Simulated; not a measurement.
Records of electronic-structure calculations.

MoGe2N4 bilayer (AB) in a perpendicular field. The cell holds 14 atoms: 8 N, 4 Ge and 2 Mo. Cell: a = 2.997 Å, b = 2.997 Å, c = 35.715 Å, α = 90.0°, β = 90.0°, γ = 120.0°. Regions: layer 1: MoGe2N4, 7 atoms (4 N, 2 Ge and 1 Mo); layer 2: MoGe2N4, 7 atoms (4 N, 2 Ge and 1 Mo). Vacuum lies along c. The calculation used plane-wave DFT, PBE-D3(BJ), built-in PAW (and 2 further levels or steps), with cutoff 420 eV, 18×18×1 k-mesh, Fermi-Dirac occupations, smearing width 0.05 eV, 2 layers, stack MoGe2N4 bilayer (AB), PAW set soft 2 in one of its runs. The gap without field is 1.06 eV and the ionisation energy, upper face is 5.51 eV. The electron affinity, upper face is 4.44 eV and the step between the vacuum levels is -0.105 eV. The equivalent conductor thickness, atoms held is 16.6 Å and the equivalent conductor thickness, atoms relaxed is 17.6 Å. It took 11 runs, 17 min in all on 4 threads of Arm Neoverse V2, shared host (the runs of this entry). The induced dipole equals that of a perfect conductor 16.59 Å thick, while the outer atoms lie 17.72 Å apart; an out-of-plane ε follows only once a thickness t is chosen, by 1 − 1/ε = 16.59 Å / t. The two faces differ: the vacuum level above lies 0.10 eV lower than the one below. The program's warnings: xc potential rough in thin density. Semilocal functionals give gaps that are too small, and excitons are not included. Spin-orbit coupling is left out, which matters for the bands of elements this heavy. The outer anions sit over the metal atoms, one of several polytypes of such layers and not the lowest for every compound.

[Hosts, paths, dates, database ids (printed as entryN), source tags and the programs' standing remarks are cut or masked in the printed files.]

[Maps of the electrostatic potential energy from the program leave out the sawtooth potential of an applied field or a dipole correction, so their vacuum need not be flat; planar profiles and work functions include it.]
